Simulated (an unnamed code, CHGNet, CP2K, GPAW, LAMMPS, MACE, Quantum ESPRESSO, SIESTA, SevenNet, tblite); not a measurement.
# Running amorphous 35Lu2O3-65HfO2 (mol %) (63 atoms) with CP2K, part 2 of 2

How do the settings of CP2K change the result for amorphous 35Lu2O3-65HfO2 (mol %) (63 atoms)? A plane-wave run serves as the yardstick.

Program: CP2K 2026.2; the method stands at each step. Banners, paths, timers and routine set-up lines are dropped from the logs unmarked, and long logs keep their key lines alone; longer cuts are marked.

So far. Step 2 (PBE, DZVP-MOLOPT-SR, 600/50 Ry, diagonalisation): Forces lie 68 % from the reference's. Step 3 (PBE, DZVP-MOLOPT-SR, 600/50 Ry, TRS4 filter 1e-04, SCF …): Against the first run (68 %), the force difference from the reference is 107 % (9 SCF steps against 14).

**4. PBE, DZVP-MOLOPT-SR, 210/50 Ry, diagonalisation**

Method: Kohn-Sham DFT, PBE, GTH-PBE pseudopotentials, Gaussian and plane waves, DZVP-MOLOPT-SR-GTH, diagonalisation.

File input.inp:

```
&GLOBAL
  PROJECT cell
  RUN_TYPE ENERGY_FORCE
  PRINT_LEVEL LOW
&END GLOBAL
&FORCE_EVAL
  METHOD QS
  STRESS_TENSOR ANALYTICAL
  &DFT
    BASIS_SET_FILE_NAME BASIS_MOLOPT
    BASIS_SET_FILE_NAME BASIS_MOLOPT_UCL
    POTENTIAL_FILE_NAME GTH_POTENTIALS
    &MGRID
      CUTOFF 210
      REL_CUTOFF 50
    &END MGRID
    &QS
      EPS_DEFAULT 1.0E-12
    &END QS
    &SCF
      SCF_GUESS ATOMIC
      EPS_SCF 5.0E-06
      MAX_SCF 200
      ADDED_MOS 14
      &DIAGONALIZATION
        ALGORITHM STANDARD
      &END DIAGONALIZATION
      &SMEAR ON
        METHOD FERMI_DIRAC
        ELECTRONIC_TEMPERATURE [K] 580
      &END SMEAR
      &MIXING
        METHOD BROYDEN_MIXING
        ALPHA 0.3
        NBROYDEN 12
      &END MIXING
      &PRINT
        &RESTART OFF
        &END RESTART
      &END PRINT
    &END SCF
    &XC
      &XC_FUNCTIONAL PBE
      &END XC_FUNCTIONAL
    &END XC
    &PRINT
      &MULLIKEN ON
      &END MULLIKEN
      &HIRSHFELD ON
        SHAPE_FUNCTION DENSITY
      &END HIRSHFELD
      &MO ON
        EIGENVALUES T
        OCCUPATION_NUMBERS T
        MO_INDEX_RANGE 325 348
        &EACH
          QS_SCF 0
        &END EACH
        ADD_LAST NUMERIC
      &END MO
    &END PRINT
  &END DFT
  &SUBSYS
    &CELL
      A 9.58924 0.00000 0.00000
      B 0.00000 9.58924 0.00000
      C 0.00000 0.00000 9.58924
    &END CELL
    &COORD
      Lu 3.10548 3.22007 2.46693
      Lu 9.11112 6.25871 8.32346
      Lu 1.88390 3.13252 8.76083
      Lu 2.89787 7.79145 7.28495
      Lu 0.77232 4.35217 5.16745
      Lu 9.03124 1.26252 4.15387
      Lu 6.22802 3.14709 4.41393
      Lu 3.93725 0.48617 0.10069
      Lu 7.43751 6.75006 5.39615
      Lu 6.03844 7.30355 8.85135
      Lu 9.00238 4.50905 2.20620
      Lu 2.93594 5.85049 0.52942
      Hf 8.93612 9.42239 6.93734
      Hf 5.54306 1.26540 7.10275
      Hf 5.33354 9.58023 3.26533
      Hf 2.30871 7.30345 3.91711
      Hf 5.34562 6.08725 2.92942
      Hf 7.39848 1.11379 0.94809
      Hf 2.66504 1.55221 5.54335
      Hf 0.77280 8.96738 0.44926
[... 39 atom lines left out ...]
      O 9.09117 7.26673 0.79418
      O 1.49103 2.33853 3.93437
      O 7.18493 5.33373 8.89910
      O 7.62114 7.81705 7.32791
    &END COORD
    &KIND Lu
      BASIS_SET DZVP-MOLOPT-SR-GTH-q25
      POTENTIAL GTH-PBE-q25
    &END KIND
    &KIND Hf
      BASIS_SET DZVP-MOLOPT-SR-GTH-q12
      POTENTIAL GTH-PBE-q12
    &END KIND
    &KIND O
      BASIS_SET DZVP-MOLOPT-SR-GTH-q6
      POTENTIAL GTH-PBE-q6
    &END KIND
  &END SUBSYS
  &PRINT
    &FORCES ON
    &END FORCES
    &STRESS_TENSOR ON
    &END STRESS_TENSOR
  &END PRINT
&END FORCE_EVAL
```

Run with:

```console
> OMP_NUM_THREADS=2 cp2k.psmp -i input.inp > output.txt
```

Numbers of over 12 decimals in the logs are rounded to 6 here.

The log of the run:

```text
CP2K| version string:                                       CP2K version 2026.2
 CP2K| Input file name                                                 input.inp
 GLOBAL| Basis set file name                                        BASIS_MOLOPT
 GLOBAL| Potential file name                                      GTH_POTENTIALS
[... lines left out ...]
 Number of electrons:                                                        672
[... lines left out ...]
  Step     Update method    Convergence         Total energy    Change
[... lines left out ...]
  *** SCF run converged in    14 steps ***
[... lines left out ...]
  Fermi energy:                                                 0.287050
  Total energy:                                             -4341.173219
  Total energy (extrapolated to T->0):                      -4341.173219
[... lines left out ...]
 MO| E(Fermi):            0.287050 a.u.          7.811023 eV
[... lines left out ...]
 ENERGY| Total FORCE_EVAL ( QS ) energy [hartree]          -4341.173172
[... lines left out ...]
 FORCES|      1 -6.04782029E-02 -1.50376830E-01 -1.20975236E-01   2.02251852E-01
 FORCES|      2  2.25236983E-02  8.09268270E-02 -6.74957424E-02   1.07759656E-01
 FORCES|      3  8.23477782E-02 -1.45915649E-01 -1.46043417E-01   2.22263836E-01
[...]
FORCES|     62 -1.28333769E-02 -6.55854939E-03  8.48435953E-03   1.67240692E-02
 FORCES|     63 -1.41397476E-02 -2.21897589E-02 -6.60662576E-03   2.71286816E-02
 FORCES| Sum     2.99521202E-01 -1.05680172E-01 -2.87736521E-01
 FORCES| Total atomic force                                       4.28571528E-01
 STRESS| Analytical stress tensor [bar]
 STRESS|                        x                   y                   z
 STRESS|      x       -5.62889453457E+04  -1.48770542863E+04   7.36612125201E+03
 STRESS|      y       -1.48770542863E+04  -6.80010526673E+04  -2.21403474363E+04
 STRESS|      z        7.36612125201E+03  -2.21403474363E+04  -4.30298386412E+04
 STRESS| 1/3 Trace                                            -5.57732788847E+04
```

Numbers from this run, and their distance from the reference:

```
r.m.s. force component                           : 2.188 eV/Å
r.m.s. difference of force components            : 2130 meV/Å
longest difference of force vectors              : 12570 meV/Å
force difference over r.m.s. force               : 604.7 %
slope of forces against the reference's          : 1.511
correlation of force components                  : 0.2432
gap (highest filled to lowest empty level) : 3.26 eV
gap difference                                   : -0.0723 eV
pressure                                         : -5.577 GPa
pressure difference                              : 2.143 GPa
energy less the same-level run's                 : -193.4 meV/atom
r.m.s. force difference from the same-level run  : 2137 meV/Å
```

This is a coarse setting, run to see what it loses.

Against the first run (68 %), the force difference from the reference is 605 %: the grid matters here.

The difference per atom is largest on Lu (8.0 eV/Å on average, against 0.28 on O). The forces add up to 22 eV/Å instead of zero, usually a sign of too coarse a grid.

**5. GFN1-xTB, diagonalisation**

Method: GFN1-xTB tight binding (the program's own implementation), diagonalisation.

File input.inp:

```
&GLOBAL
  PROJECT cell
  RUN_TYPE ENERGY_FORCE
  PRINT_LEVEL LOW
&END GLOBAL
&FORCE_EVAL
  METHOD QS
  STRESS_TENSOR ANALYTICAL
  &DFT
    &QS
      METHOD XTB
      &XTB
        GFN_TYPE 1
        DO_EWALD T
        CHECK_ATOMIC_CHARGES F
      &END XTB
    &END QS
    &SCF
      SCF_GUESS ATOMIC
      EPS_SCF 1.0E-06
      MAX_SCF 200
      ADDED_MOS 14
      &DIAGONALIZATION
        ALGORITHM STANDARD
      &END DIAGONALIZATION
      &SMEAR ON
        METHOD FERMI_DIRAC
        ELECTRONIC_TEMPERATURE [K] 580
      &END SMEAR
      &MIXING
        METHOD BROYDEN_MIXING
        ALPHA 0.3
        NBROYDEN 8
      &END MIXING
      &PRINT
        &RESTART OFF
        &END RESTART
      &END PRINT
    &END SCF
    &PRINT
      &MULLIKEN ON
      &END MULLIKEN
    &END PRINT
  &END DFT
  &SUBSYS
    &CELL
      A 9.58924 0.00000 0.00000
      B 0.00000 9.58924 0.00000
      C 0.00000 0.00000 9.58924
    &END CELL
    &COORD
[... 63 atom lines left out: the same atoms as in the first run ...]
    &END COORD
  &END SUBSYS
  &PRINT
    &FORCES ON
    &END FORCES
    &STRESS_TENSOR ON
    &END STRESS_TENSOR
  &END PRINT
&END FORCE_EVAL
```

Run with:

```console
> OMP_NUM_THREADS=1 cp2k.psmp -i input.inp > output.txt
```

The log of the run:

```text
CP2K| version string:                                       CP2K version 2026.2
 CP2K| Input file name                                                 input.inp
 GLOBAL| Basis set file name                                           BASIS_SET
 GLOBAL| Potential file name                                           POTENTIAL
 GLOBAL| Run type                                                   ENERGY_FORCE
 GLOBAL| Total number of message passing processes                             1
 GLOBAL| Number of threads for this process                                    1
                  #####   #####        #          ####### ######
                 #     # #     #      #              #    #     #
                 #     # #           #    ##   ##    #    #     #
[... lines left out ...]
                        Smear method:                                FERMI_DIRAC
[... lines left out ...]
 Number of electrons:                                                        320
[... lines left out ...]
  Step     Update method          Convergence         Total energy    Change
[... lines left out ...]
     4 Broy./Diag. 0.30E+00         4.06780790      -105.9308587642  3.48E+01
[...]
5 Broy./Diag. 0.30E+00         2.16312653      -152.6045923229 -4.67E+01
[...]
*** the last MO => Add more MOs for proper smearing.                   ***
[...]
*** the last MO => Add more MOs for proper smearing.                   ***
[... lines left out ...]
   199 Broy./Diag. 0.30E+00        19.88105264     -2617.8546344181 -5.05E+02
   200 Broy./Diag. 0.30E+00         2.03821333     -3044.9798135401 -4.27E+02
  Leaving inner SCF loop after reaching   200 steps.
  Core Hamiltonian energy:                                     43.457864
  Repulsive potential energy:                                   0.177473
  Electronic energy:                                          807.406411
  DFTB3 3rd order energy:                                   -3895.722234
  Dispersion energy:                                           -0.298997
  Correction for halogen bonding:                               0.000000
  Electronic entropic energy:                                  -0.000528715
  Fermi energy:                                                -3.372442
  Total energy:                                             -3044.979814
  Total energy (extrapolated to T->0):                      -3044.979549
 *   ___                                                                       *
 *  /   \                                                                      *
 * [ABORT]                                                                     *
 *  \___/     SCF run NOT converged. To continue the calculation regardless,   *
 *    |             please set the keyword IGNORE_CONVERGENCE_FAILURE.         *
 *  O/|                                                                        *
 * /| |                                                                        *
```

The run stopped without converging, so its numbers are no property of the system.

**6. All runs compared**

Differences are against the plane-wave reference, forces as r.m.s. over components; share is that over the reference's r.m.s. force, slope the least-squares factor from reference forces to these. Total energies of different programs have different zeros and aren't compared.

```tsv
run	Δ force, r.m.s. (meV/Å)	share (%)	slope	Δ pressure (GPa)	Δ gap (eV)	cores
reference	-	-	-	-	-	4
CP2K PBE, DZVP-MOLOPT-SR, 600/50 Ry, diagonalisation	240	68.1	0.979	-2.05	-0.0163	4
CP2K PBE, DZVP-MOLOPT-SR, 600/50 Ry, TRS4 filter 1e-04, SCF 1e-05 (coarse)	379	107	0.923	-0.660	-	4
CP2K PBE, DZVP-MOLOPT-SR, 210/50 Ry, diagonalisation (coarse)	2130	605	1.511	2.14	-0.0723	2
```

Rows marked coarse were listed beforehand as settings not expected to be converged; some can still land near the reference.

Within one program, basis, potentials and functional, energies share a zero. Each run against its twin at the usual cutoff or grid and solver:

```tsv
run	twin	Δ energy (meV/atom)	Δ force, r.m.s. (meV/Å)
CP2K PBE, DZVP-MOLOPT-SR, 600/50 Ry, TRS4 filter 1e-04, SCF 1e-05	DZVP-MOLOPT-SR, 600/50 Ry, diagonalisation	65.0	287
CP2K PBE, DZVP-MOLOPT-SR, 210/50 Ry, diagonalisation	DZVP-MOLOPT-SR, 600/50 Ry, diagonalisation	-193	2137
```

Further runs of this program without a result: CP2K PBE, DZVP-MOLOPT-SR, 600/50 Ry, TRS4 filter 1e-07, SCF 1e-07 (not converged); CP2K PBE, DZVP-MOLOPT-SR, 600/50 Ry, TRS4 filter 1e-06, SCF 1e-06 (not converged).

**7. Results**

| Item | Value |
| --- | --- |
| nearest in forces | CP2K PBE, DZVP-MOLOPT-SR, 600/50 Ry, diagonalisation, 68 % |

The PBE run in local orbitals, coarse settings apart, differs by 68 % (CP2K PBE, DZVP-MOLOPT-SR, 600/50 Ry, diagonalisation); basis, grid and potentials can all enter, and differences of this size make the forces unusable. Runs with settings chosen to be coarse differ by 107 % (CP2K PBE, DZVP-MOLOPT-SR, 600/50 Ry, TRS4 filter 1e-04, SCF 1e-05) to 605 % (CP2K PBE, DZVP-MOLOPT-SR, 210/50 Ry, diagonalisation), their programs' other errors included. At the same functional, gaps differ from the reference's 3.33 eV by between -0.07 and -0.02 eV. In pressure, CP2K PBE, DZVP-MOLOPT-SR, 210/50 Ry, diagonalisation misses by +2.1 GPa, at the same functional. The reference's pressure holds the uncorrected Pulay stress of its 60 Ry basis, so small pressure differences, and their order, may be the reference's own error. The quench rate of 10 K/ps is many orders above laboratory rates, so the cell is likely richer in defects and strain than a real sample. The network of bonds at the start is that of the classical potential that made the cell, and needn't be the one that DFT or experiment would give. The reference's pressure of -7.7 GPa belongs to a cell and atoms that aren't relaxed at this level. The electronic-structure runs sample only Γ, in a cell whose shortest periodic width is 10 Å. Spin–orbit coupling is left out, which matters for the levels of the heavy elements.

[Also dropped from logs without a mark: logging warnings of Python, and SIESTA's first energy breakdown and zero terms.]

[Logs are printed without paths, hosts, clocks, repeated set-up lines and the standing remarks that a program may print on its own settings, such as how far it seeks lower states.]

[Hosts, paths, dates, database ids (printed as entryN), source tags and the programs' standing remarks are cut or masked in the printed files.]

[This study's Quantum ESPRESSO runs used version 7.5.]
